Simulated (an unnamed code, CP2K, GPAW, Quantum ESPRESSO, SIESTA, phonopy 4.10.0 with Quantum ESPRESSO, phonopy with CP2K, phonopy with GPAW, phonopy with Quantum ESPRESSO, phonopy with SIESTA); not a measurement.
**InBS3 (Pm-3m): frozen phonons in the unit cell**

Is this structure of InBS3 (Pm-3m) stable at the zone centre, and do the programs agree?

Main program and level: Quantum ESPRESSO 7.5; DFT PBEsol, plane waves, GBRV ultrasoft pseudopotentials (first level).

The structure was built from a prototype and need not be the compound's stable phase.

## (1) The structure

The structure is cubic, space group Pm-3m (No. 221). Conventional cell: a = 4.093 Å, b = 4.093 Å, c = 4.093 Å, α = 90.00°, β = 90.00°, γ = 90.00°. Nearest to In lie 12 S at 2.89 Å. B has 6 S at 2.05 Å nearest. Nearest to S lie 2 B at 2.05 Å and 4 In at 2.89 Å. Farther neighbours and most contacts between anions are not listed.

Structure file:

```cif
data_structure
_symmetry_space_group_name_H-M 'P 1'
_symmetry_Int_Tables_number 1
_cell_length_a 4.0934
_cell_length_b 4.0934
_cell_length_c 4.0934
_cell_angle_alpha 90.000
_cell_angle_beta 90.000
_cell_angle_gamma 90.000
_cell_volume 68.59
loop_
_atom_site_label
_atom_site_type_symbol
_atom_site_fract_x
_atom_site_fract_y
_atom_site_fract_z
_atom_site_occupancy
In1 In 0.00000 0.00000 0.00000 1
B2 B 0.50000 0.50000 0.50000 1
S3 S 0.50000 0.50000 0.00000 1
S4 S 0.50000 0.00000 0.50000 1
S5 S 0.00000 0.50000 0.50000 1
```

## (2) A probe with smearing

A cheap run with smearing and empty bands tells whether the crystal has a gap, which sets the smearing width and the k meshes later on.

This step: DFT PBEsol, scalar-relativistic, plane waves, PAW; PAW set soft_1 (unnamed code).

The input, input.yaml:

```yaml
crystal:
  lattice:
    - [4.0934, 0.0, 0.0]
    - [0.0, 4.0934, 0.0]
    - [0.0, 0.0, 4.0934]
  atoms:
    - { symbol: In, position: [0.0, 0.0, 0.0] }
    - { symbol: B, position: [0.5, 0.5, 0.5] }
    - { symbol: S, position: [0.5, 0.5, 0.0] }
    - { symbol: S, position: [0.5, 0.0, 0.5] }
    - { symbol: S, position: [0.0, 0.5, 0.5] }
kpoints:
  mp_grid: { grid: [4, 4, 4] }
hamiltonian:
  xc: pbesol
  pseudopotentials: { kind: paw, paw: { folder: soft_1 }, xc_functional: pbe }
scf:
  occupations: { method: gaussian, width: 0.1 }
output:
  forces: true
  stress: true
  eigenvalues: true
```

Launch:

```sh
$ dft run input.yaml --threads 4 --pin off --max-ram 9216MiB --backend cpu --events-out ev --progress --plain --runs-dir out
```

Numbers of over 12 decimals in the logs are rounded to 6 here.

The program printed:

```text
Engine: dft, aarch64-unknown-linux-gnu
Pseudopotentials: kind: paw
Pseudopotential: In, paw, valence charge 13, recommended cutoff 420 eV (normal), soft_1/In.paw
Pseudopotential: B, paw, valence charge 3, recommended cutoff 420 eV (normal), soft_1/B.paw
Pseudopotential: S, paw, valence charge 6, recommended cutoff 420 eV (normal), soft_1/S.paw
Functional definition: PBEsol
  exchange = pbesol_x
  correlation = pbesol_c
Crystal: 5 atoms, lattice volume = 68.589 Å³
Basis set: ecut = 420 eV, 1357 PW (Γ), exchange–correlation on 60×60×60 points (8 copies of the dense FFT grid, shifted against one another)
Bands: 22, of which v1, the nominal top of the filled ones, is band 17 counted from 1 (16 counted from 0)
Symmetry: 48 space group operations
Space group: Pm-3m (ITA 221), of the structure as read, at distance tolerance 4.1e-5 Å
k-points: 10 of 64
[...]
--- Forces (eV/Å), atoms counted from 1 ---
  atom   1  In    -0.00000000     0.00000000     0.00000000
  atom   2  B      0.00000000    -0.00000000     0.00000000
  atom   3  S     -0.00000000     0.00000000    -0.00000000
  atom   4  S     -0.00000000     0.00000000     0.00000000
  atom   5  S      0.00000000     0.00000000     0.00000000
  max |Σ_I F_I| component: 2.04e-30 eV/Å
--- Stress (GPa, compression-positive) ---
       14.087683      -0.000000       0.000000
        0.000000      14.087683      -0.000000
        0.000000       0.000000      14.087683
  P = ⅓ Tr σ = 14.0877 GPa (140.877 kbar)
--- Band table (eV; the first three rows and the last of 10) ---
  k-point 0: bands = [... 13 lower, 10.3363, 10.3363, 10.4274, 10.4274, 10.4274, 13.0787, 16.9232, 16.9232, ... 1 higher]
  k-point 1: bands = [... 13 lower, 9.1456, 9.1456, 9.7548, 10.6515, 10.6515, 14.8642, 16.6875, 17.1858, ... 1 higher]
  k-point 2: bands = [... 13 lower, 8.0466, 9.2878, 10.9694, 10.9694, 12.2821, 13.3103, 16.9024, 16.9917, ... 1 higher]
  k-point 9: bands = [... 13 lower, 11.6635, 11.6635, 12.9825, 12.9825, 12.9825, 14.0834, 14.0834, 14.0834, ... 1 higher]
[key lines of the parts left out:]
SCF converged after 7 iterations
Free energy (F): -8330.823763 eV
Fermi energy:    11.616969 eV
```

The job ended after 0.99 s (4 threads of Arm Neoverse V2, shared host; peak memory 0.31 GiB; 2 s of CPU time).

Numbers from this step:

| Property | Result |
| --- | --- |
| pressure | 14.09 GPa |
| volume per atom | 13.72 Å³ |
| gap on the k-mesh | 0 eV |

No gap opens on this mesh, so smearing is kept; the start stands at 14 GPa.

## (3) The level's own cell, Quantum ESPRESSO PBEsol

A level has its own equilibrium cell, which is sought here; levels that aren't relaxed below take the first one's cell. Plane waves with GBRV ultrasoft potentials: the basis doesn't move with the atoms and converges with the cutoff.

This step: DFT PBEsol, plane waves, GBRV ultrasoft pseudopotentials (Quantum ESPRESSO 7.5).

The input, relax.py:

```python
import os
import numpy as np
from ase.io import read, write
from ase.calculators.espresso import Espresso, EspressoProfile
from ase.constraints import FixSymmetry
from ase.optimize import BFGS
from ase.filters import FrechetCellFilter

def calculator(label):
    return Espresso(profile=EspressoProfile(command='mpirun -n 4 pw.x -nk 4', pseudo_dir=os.path.abspath('pseudo')), directory=label,
                    pseudopotentials={'In': 'In.upf', 'B': 'B.upf', 'S': 'S.upf'}, kpts=(10, 10, 10),
                    input_data=dict(ecutwfc=54.0, ecutrho=324.0, occupations='smearing', smearing='fd', degauss=0.00735, conv_thr=1e-10,
                                    mixing_beta=0.7, electron_maxstep=200, tprnfor=True, tstress=True, disk_io='none'))

atoms = read('POSCAR')
atoms.set_constraint(FixSymmetry(atoms, symprec=1e-3))
atoms.calc = calculator('relax')
opt = BFGS(FrechetCellFilter(atoms), trajectory='relax.traj')
if not opt.run(fmax=0.002, steps=80):
    raise RuntimeError('relaxation not converged')
print('cell', atoms.cell.cellpar().round(4), 'volume per atom', round(atoms.get_volume() / len(atoms), 4))
```

The input, POSCAR:

```
In B  S 
 1.0000000000000000
     4.0933999999999999    0.0000000000000000    0.0000000000000000
     0.0000000000000000    4.0933999999999999    0.0000000000000000
     0.0000000000000000    0.0000000000000000    4.0933999999999999
 In  B   S  
   1   1   3
Direct
  0.0000000000000000  0.0000000000000000  0.0000000000000000
  0.5000000000000000  0.5000000000000000  0.5000000000000000
  0.5000000000000000  0.5000000000000000  0.0000000000000000
  0.5000000000000000  0.0000000000000000  0.5000000000000000
  0.0000000000000000  0.5000000000000000  0.5000000000000000
```

Launch:

```sh
$ python relax.py
```

The program printed:

```text
[clock times left out]
Step          Energy          fmax
BFGS:    0    -2876.862881        1.113012
BFGS:    1    -2876.913422        1.001380
BFGS:    2    -2877.144549        0.104499
BFGS:    3    -2877.147572        0.011766
BFGS:    4    -2877.147627        0.000154
cell [ 4.2411  4.2411  4.2411 90.     90.     90.    ] volume per atom 15.2571
```

Relaxation path:

```csv
step,energy less that of the first step (eV),volume (Å³)
1,0.0000,68.59
2,-0.0505,69.25
3,-0.2817,75.43
4,-0.2847,76.19
5,-0.2847,76.29
```

```csv
"conventional cell, symmetrised",before,after,change
a (Å),4.093,4.241,+3.6 %
b (Å),4.093,4.241,+3.6 %
c (Å),4.093,4.241,+3.6 %
volume (Å³/atom),13.72,15.26,+11.2 %
```

The relaxed structure:

```
In B S
1.0
     4.24112    0.00000    0.00000
     0.00000    4.24112    0.00000
     0.00000    0.00000    4.24112
In B S
1 1 3
Direct
  0.00000 0.00000 0.00000
  0.50000 0.50000 0.50000
  0.50000 0.50000 0.00000
  0.50000 0.00000 0.50000
  0.00000 0.50000 0.50000
```

Worked out from the results:

```
volume per atom : 15.26 Å³
```

The cutoff is raised for this step, since the stress converges more slowly than the forces and a low one would shrink the cell.

## (4) Forces on displaced atoms, Quantum ESPRESSO PBEsol (own cell)

At the zone centre all cells move alike, so single atoms of the unit cell are moved, by 0.03 Å along the few directions that symmetry leaves unlike.

The input, forces.py:

```python
import os
import numpy as np
from ase.io import read, write
from ase.calculators.espresso import Espresso, EspressoProfile
from glob import glob

def calculator(label):
    return Espresso(profile=EspressoProfile(command='mpirun -n 4 pw.x -nk 4', pseudo_dir=os.path.abspath('pseudo')), directory=label,
                    pseudopotentials={'In': 'In.upf', 'B': 'B.upf', 'S': 'S.upf'}, kpts=(10, 10, 10),
                    input_data=dict(ecutwfc=40.0, ecutrho=240.0, occupations='smearing', smearing='fd', degauss=0.00735, conv_thr=1e-10,
                                    mixing_beta=0.7, electron_maxstep=200, tprnfor=True, tstress=False, disk_io='none'))

forces = []
for name in sorted(glob('POSCAR-*')):
    atoms = read(name, format='vasp')
    atoms.calc = calculator(name.replace('POSCAR', 'disp'))
    forces.append(atoms.get_forces())
    print(name, 'energy', round(atoms.get_potential_energy(), 6), 'eV  largest force', round(float(abs(forces[-1]).max()), 5), 'eV/A', flush=True)
np.save('forces.npy', np.array(forces))
```

The input, POSCAR:

```
In B  S 
 1.0000000000000000
     4.2411209999999979    0.0000000000000000    0.0000000000000000
     0.0000000000000000    4.2411209999999979    0.0000000000000000
     0.0000000000000000    0.0000000000000000    4.2411209999999979
 In  B   S  
   1   1   3
Direct
  0.0000000000000000  0.0000000000000000  0.0000000000000000
  0.5000000000000000  0.5000000000000000  0.5000000000000000
  0.5000000000000000  0.5000000000000000  0.0000000000000000
  0.5000000000000000  0.0000000000000000  0.5000000000000000
  0.0000000000000000  0.5000000000000000  0.5000000000000000
```

The input, displace.py:

```python
import phonopy
from phonopy.interface.calculator import read_crystal_structure, write_supercells_with_displacements

cell, info = read_crystal_structure('POSCAR', interface_mode='vasp')
ph = phonopy.Phonopy(cell, supercell_matrix=[1, 1, 1], primitive_matrix='P')
ph.generate_displacements(distance=0.03)
write_supercells_with_displacements('vasp', ph.supercell, ph.supercells_with_displacements)
ph.save('phonopy_disp.yaml')
print(len(ph.supercells_with_displacements), 'displaced supercells of', len(ph.supercell), 'atoms')
```

Launch:

```sh
$ python displace.py
$ python forces.py
```

The program printed:

```text
POSCAR-001 energy -2877.094476 eV  largest force 0.0216 eV/A
POSCAR-002 energy -2877.097383 eV  largest force 0.17168 eV/A
POSCAR-003 energy -2877.09394 eV  largest force 0.09707 eV/A
```

The largest force components lie between 0.022 and 0.17 eV/Å. The forces are taken at 40 Ry, well under the cutoff of the relaxation, so they carry a larger basis error.

## (5) From forces to phonons, Quantum ESPRESSO PBEsol (own cell)

Forces over shifts give the constants, symmetry fills in the rest, and the drift of the forces is removed so that the acoustic modes vanish at Γ.

The input, phonons.py:

```python
import numpy as np
import phonopy

ph = phonopy.load('phonopy_disp.yaml', produce_fc=False, is_nac=False)
f = np.load('forces.npy')
ph.forces = f - f.mean(axis=1, keepdims=True)
ph.produce_force_constants()
ph.symmetrize_force_constants()
ph.run_qpoints([[0, 0, 0]])
print('THz', np.round(ph.qpoints.frequencies[0], 3))
ph.set_irreps([0, 0, 0], degeneracy_tolerance=0.05)
ph.show_irreps()
```

Launch:

```sh
$ python phonons.py
```

The program printed:

```text
THz [-12.469 -12.469 -12.469  -0.     -0.      0.      1.819   1.819   1.819
   1.936   1.936   1.936   7.91    7.91    7.91 ]

-------------------------------
  Irreducible representations
-------------------------------
q-point: [0. 0. 0.]
Point group: m-3m
Point group at q-point: m-3m

Original rotation matrices:

     1         2         3         4         5         6
 --------  --------  --------  --------  --------  --------
  1  0  0  -1  0  0   0 -1  0   0  1  0  -1  0  0   1  0  0
  0  1  0   0 -1  0   1  0  0  -1  0  0   0 -1  0   0  1  0
  0  0  1   0  0 -1   0  0  1   0  0 -1   0  0  1   0  0 -1

     7         8         9        10        11        12
 --------  --------  --------  --------  --------  --------
  0  1  0   0 -1  0   1  0  0  -1  0  0   0 -1  0   0  1  0
 -1  0  0   1  0  0   0 -1  0   0  1  0  -1  0  0   1  0  0
  0  0  1   0  0 -1   0  0 -1   0  0  1   0  0 -1   0  0  1

    13        14        15        16        17        18
 --------  --------  --------  --------  --------  --------
 -1  0  0   1  0  0   0  1  0   0 -1  0   0  0  1   0  0 -1
  0  1  0   0 -1  0   1  0  0  -1  0  0   1  0  0  -1  0  0
  0  0 -1   0  0  1   0  0 -1   0  0  1   0  1  0   0 -1  0

    19        20        21        22        23        24
 --------  --------  --------  --------  --------  --------
  0  0  1   0  0 -1   0  0  1   0  0 -1   0  0  1   0  0 -1
  0 -1  0   0  1  0  -1  0  0   1  0  0   0  1  0   0 -1  0
  1  0  0  -1  0  0   0 -1  0   0  1  0  -1  0  0   1  0  0

    25        26        27        28        29        30
 --------  --------  --------  --------  --------  --------
  0  0 -1   0  0  1   0  0 -1   0  0  1   0  0 -1   0  0  1
  1  0  0  -1  0  0   0 -1  0   0  1  0  -1  0  0   1  0  0
  0 -1  0   0  1  0  -1  0  0   1  0  0   0  1  0   0 -1  0

    31        32        33        34        35        36
 --------  --------  --------  --------  --------  --------
  0  0 -1   0  0  1   0  1  0   0 -1  0   1  0  0  -1  0  0
[...]
37        38        39        40        41        42
 --------  --------  --------  --------  --------  --------
[...]
43        44        45        46        47        48
 --------  --------  --------  --------  --------  --------
[...]
Transformation matrix:

 1.000  0.000  0.000
 0.000  1.000  0.000
 0.000  0.000  1.000

Rotation matrices after transformation matrix:

     E         i        C4        S4       C4^2       sgh
 --------  --------  --------  --------  --------  --------
[...]
C4        S4       C4^2       sgh       C2        sgd
 --------  --------  --------  --------  --------  --------
[...]
C4^2       sgh       C2        sgd       C3        S6
 --------  --------  --------  --------  --------  --------
[...]
C2        sgd       C3        S6        C4        S4
 --------  --------  --------  --------  --------  --------
[...]
C3        S6        C2        sgd       C3        S6
 --------  --------  --------  --------  --------  --------
[...]
C4        S4        C3        S6        C4        S4
 --------  --------  --------  --------  --------  --------
[...]
0  1  0   0 -1  0   0  0  1   0  0 -1   0  0  1   0  0 -1
  1  0  0  -1  0  0   1  0  0  -1  0  0   0 -1  0   0  1  0

    C3        S6        C2        sgd       C3        S6
 --------  --------  --------  --------  --------  --------
  0 -1  0   0  1  0  -1  0  0   1  0  0   0 -1  0   0  1  0
  0  0  1   0  0 -1   0  0  1   0  0 -1   0  0 -1   0  0  1
 -1  0  0   1  0  0   0  1  0   0 -1  0   1  0  0  -1  0  0

    C2        sgd       C3        S6        C4        S4
 --------  --------  --------  --------  --------  --------
 -1  0  0   1  0  0   0  1  0   0 -1  0   1  0  0  -1  0  0
  0  0 -1   0  0  1   0  0 -1   0  0  1   0  0 -1   0  0  1
  0 -1  0   0  1  0  -1  0  0   1  0  0   0  1  0   0 -1  0

Character table:

  1 ( -12.469): T1u
    ( 3,   0.0) ( 3, 180.0) ( 1,   0.0) ( 1, 180.0) ( 1, 180.0) ( 1,   0.0)
    ( 1,   0.0) ( 1, 180.0) ( 1, 180.0) ( 1,   0.0) ( 1, 180.0) ( 1,   0.0)
    ( 1, 180.0) ( 1,   0.0) ( 1, 180.0) ( 1,   0.0) ( 0,   0.0) ( 0,   0.0)
    ( 1, 180.0) ( 1,   0.0) ( 0,   0.0) ( 0,   0.0) ( 1,   0.0) ( 1, 180.0)
    ( 0,   0.0) ( 0,   0.0) ( 1, 180.0) ( 1,   0.0) ( 0,   0.0) ( 0,   0.0)
    ( 1,   0.0) ( 1, 180.0) ( 0,   0.0) ( 0,   0.0) ( 1,   0.0) ( 1, 180.0)
    ( 0,   0.0) ( 0,   0.0) ( 1, 180.0) ( 1,   0.0) ( 0,   0.0) ( 0,   0.0)
    ( 1, 180.0) ( 1,   0.0) ( 0,   0.0) ( 0,   0.0) ( 1,   0.0) ( 1, 180.0)

  4 (  -0.000): T1u
    ( 3,   0.0) ( 3, 180.0) ( 1,   0.0) ( 1, 180.0) ( 1, 180.0) ( 1,   0.0)
    ( 1,   0.0) ( 1, 180.0) ( 1, 180.0) ( 1,   0.0) ( 1, 180.0) ( 1,   0.0)
    ( 1, 180.0) ( 1,   0.0) ( 1, 180.0) ( 1,   0.0) ( 0,   0.0) ( 0,   0.0)
    ( 1, 180.0) ( 1,   0.0) ( 0,   0.0) ( 0,   0.0) ( 1,   0.0) ( 1, 180.0)
    ( 0,   0.0) ( 0,   0.0) ( 1, 180.0) ( 1,   0.0) ( 0,   0.0) ( 0,   0.0)
    ( 1,   0.0) ( 1, 180.0) ( 0,   0.0) ( 0,   0.0) ( 1,   0.0) ( 1, 180.0)
    ( 0,   0.0) ( 0,   0.0) ( 1, 180.0) ( 1,   0.0) ( 0,   0.0) ( 0,   0.0)
    ( 1, 180.0) ( 1,   0.0) ( 0,   0.0) ( 0,   0.0) ( 1,   0.0) ( 1, 180.0)

  7 (   1.819): T1u
[...]
10 (   1.936): T2u
[...]
13 (   7.910): T1u
    ( 3,   0.0) ( 3, 180.0) ( 1,   0.0) ( 1, 180.0) ( 1, 180.0) ( 1,   0.0)
    ( 1,   0.0) ( 1, 180.0) ( 1, 180.0) ( 1,   0.0) ( 1, 180.0) ( 1,   0.0)
    ( 1, 180.0) ( 1,   0.0) ( 1, 180.0) ( 1,   0.0) ( 0,   0.0) ( 0,   0.0)
    ( 1, 180.0) ( 1,   0.0) ( 0,   0.0) ( 0,   0.0) ( 1,   0.0) ( 1, 180.0)
    ( 0,   0.0) ( 0,   0.0) ( 1, 180.0) ( 1,   0.0) ( 0,   0.0) ( 0,   0.0)
    ( 1,   0.0) ( 1, 180.0) ( 0,   0.0) ( 0,   0.0) ( 1,   0.0) ( 1, 180.0)
    ( 0,   0.0) ( 0,   0.0) ( 1, 180.0) ( 1,   0.0) ( 0,   0.0) ( 0,   0.0)
    ( 1, 180.0) ( 1,   0.0) ( 0,   0.0) ( 0,   0.0) ( 1,   0.0) ( 1, 180.0)
```

Worked out from the results:

```yaml
highest_optical_zone_centre_mode_no_lo_to_term: 263.9 cm⁻¹
lowest_optical_zone_centre_mode: -415.9 cm⁻¹
```

No LO-TO term; unit eigenvectors of the mass-weighted matrix. The modes at Γ (shares of kinetic energy by element, %) (negative means imaginary):

```csv
mode,frequency (cm⁻¹),symmetry,In %,B %,S %
1,-415.9,T1u,0,85,15
2,-415.9,T1u,0,85,15
3,-415.9,T1u,0,85,15
4,0.0,T1u,52,5,43
5,0.0,T1u,52,5,43
6,0.0,T1u,52,5,43
7,60.7,T1u,48,7,45
8,60.7,T1u,48,7,45
9,60.7,T1u,48,7,45
10,64.6,T2u,0,0,100
11,64.6,T2u,0,0,100
12,64.6,T2u,0,0,100
13,263.9,T1u,0,3,97
14,263.9,T1u,0,3,97
15,263.9,T1u,0,3,97
```

Displacements in mode 2 (-415.9 cm⁻¹), the largest set to 1:
```
In1  0.00  0.00  0.01
B2   0.00 -0.02  1.00
S3   0.00  0.00 -0.23
S4   0.00  0.01 -0.07
S5   0.00  0.00 -0.07
```

Displacements in mode 15 (263.9 cm⁻¹), the largest set to 1:
```
In1  0.00  0.01  0.02
B2   0.00  0.17  0.42
S3   0.00 -0.25  1.00
S4   0.00  0.41 -0.60
S5   0.00 -0.25 -0.60
```

The lowest optical mode at Γ is imaginary, 416i cm⁻¹.

## (6) Forces on displaced atoms, SIESTA PBEsol TZP

Strictly confined atomic orbitals (TZP) keep the basis small; forces then carry an error of the basis and a ripple from the real-space grid.

This step: DFT PBEsol, numerical atomic orbitals (TZP), PseudoDojo norm-conserving pseudopotentials converted to PSML (SIESTA 5.4.2).

The input, forces.py:

```python
import os
import numpy as np
from ase.io import read, write
from ase.units import Rydberg
from ase.calculators.siesta import Siesta
from ase.calculators.siesta.parameters import Species
from glob import glob

def calculator(label):
    return Siesta(label='siesta', directory=label, command='mpirun -n 4 siesta < PREFIX.fdf > PREFIX.out', xc='PBEsol', basis_set='TZP',
                  energy_shift=0.02 * Rydberg, mesh_cutoff=800 * Rydberg, spin='non-polarized', pseudo_path=os.path.abspath('pseudo'), symlink_pseudos=True,
                  species=[Species(symbol=e, basis_set='TZP', pseudopotential=e + '.psml') for e in ['In', 'B', 'S']],
                  fdf_arguments={'kgrid.MonkhorstPack': ['8 0 0 0.0', '0 8 0 0.0', '0 0 8 0.0'], 'SCF.DM.Tolerance': 1e-6, 'MaxSCFIterations': 200, 'SCF.MustConverge': True,
                                 'ElectronicTemperature': '0.1 eV', 'SCF.Mixer.Weight': 0.2, 'SCF.Mixer.History': 8, 'Diag.ParallelOverK': True,
                                 'Grid.CellSampling': ['0.5 0.5 0.0', '0.5 0.0 0.5', '0.0 0.5 0.5']})

forces = []
for name in sorted(glob('POSCAR-*')):
    atoms = read(name, format='vasp')
    atoms.calc = calculator(name.replace('POSCAR', 'disp'))
    forces.append(atoms.get_forces())
    print(name, 'energy', round(atoms.get_potential_energy(), 6), 'eV  largest force', round(float(abs(forces[-1]).max()), 5), 'eV/A', flush=True)
np.save('forces.npy', np.array(forces))
```

POSCAR is that of step 4.

displace.py is that of step 4.

Launch:

```sh
$ python displace.py
$ python forces.py
```

The program printed:

```text
POSCAR-001 energy -2779.615558 eV  largest force 0.03059 eV/A
POSCAR-002 energy -2779.618171 eV  largest force 0.14414 eV/A
POSCAR-003 energy -2779.615228 eV  largest force 0.07733 eV/A
```

Numbers from this step:

- net force left over, by displaced cell: 6.00e-5, 9.00e-5, 2.90e-4 eV/Å

The largest force components lie between 0.031 and 0.14 eV/Å.

(Part 1 of 3 ends here.)

[Host names and launcher messages were left out of these logs when they were recorded.]

[Logs are printed without paths, hosts, clocks, repeated set-up lines and the standing remarks that a program may print on its own settings, such as how far it seeks lower states.]

[Hosts, paths, dates, database ids (printed as entryN), source tags and the programs' standing remarks are cut or masked in the printed files.]
